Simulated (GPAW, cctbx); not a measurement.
# What do these deviations say about the bonding?

Al2Pt, Fm-3m (no. 225), a = 5.9482 Å, b = 5.9482 Å, c = 5.9482 Å, α = 90.00°, β = 90.00°, γ = 90.00°.

| atom | mult. | x | y | z |
| --- | --- | --- | --- | --- |
| Pt1 | 4 | 0 | 0 | 0 |
| Al1 | 8 | 1/4 | 3/4 | 3/4 |

The structure was built from the fluorite structure type, with a starting volume within about 10 % of a database entry's, and then relaxed; it need not be the stable form.

Absolute values of the static structure factors of the conventional cell from DFT (PBE, GPAW) against free spherical atoms, in electrons:

| hkl | d (Å) | free atoms | crystal |
| --- | --- | --- | --- |
| 111 | 3.434 | 282.54 | 282.65 |
| 020 | 2.974 | 197.53 | 197.26 |
| 022 | 2.103 | 321.85 | 320.39 |
| 131 | 1.793 | 240.36 | 239.40 |
| 222 | 1.717 | 173.06 | 172.81 |
| 040 | 1.487 | 283.54 | 283.45 |
| 133 | 1.365 | 215.96 | 216.22 |
| 042 | 1.330 | 157.46 | 157.34 |
| 242 | 1.214 | 257.58 | 257.92 |
| 333 | 1.145 | 198.83 | 198.82 |

**Question.** Which way does charge move, and which reflections show it best?

Project each element's phase sum on the total phase. At low angle |F| should rise if density moves to atoms that scatter in phase and fall if it moves to atoms that scatter against it.

| hkl | Pt in phase | Al in phase | change (e) | (%) |
| --- | --- | --- | --- | --- |
| 111 | +4.0 | 0.0 | +0.12 | 0.0 |
| 020 | +4.0 | -8.0 | -0.27 | -0.1 |
| 022 | +4.0 | +8.0 | -1.46 | -0.5 |
| 131 | +4.0 | 0.0 | -0.96 | -0.4 |
| 222 | +4.0 | -8.0 | -0.24 | -0.1 |
| 040 | +4.0 | +8.0 | -0.08 | 0.0 |
| 133 | +4.0 | 0.0 | +0.26 | +0.1 |
| 042 | +4.0 | -8.0 | -0.12 | -0.1 |

Low-angle reflections that set elements apart and change by more than 0.05 e: 111, 020, 131 and 222. The real-space density gives Voronoi charges Pt -0.06, Al +0.03 e. The signs that these charges predict hold for 111 and fail for 020, 131 and 222, so the simple rule can't give the direction here. The reflections see the density near the nuclei and the atoms' change of size and shape; Voronoi cells count what crosses the midplanes.

Run times and hardware (Al2Pt), all on 1 thread of Intel Xeon at 2.80GHz (Skylake/Cascade Lake), shared host:

| program | run | level | atoms | k-mesh | cutoff | wall time |
| --- | --- | --- | --- | --- | --- | --- |
| GPAW | relaxation | PBE | 3 | 6×6×6 | 570 eV | 86 s |
| GPAW | SCF and density | PBE | 3 | 7×7×7 | 450 eV | 28 s |
| cctbx | structure factors | – | – | – | – | 1 s |

Each time is that of one step. Some steps read the files of earlier runs, which need not all be listed here.
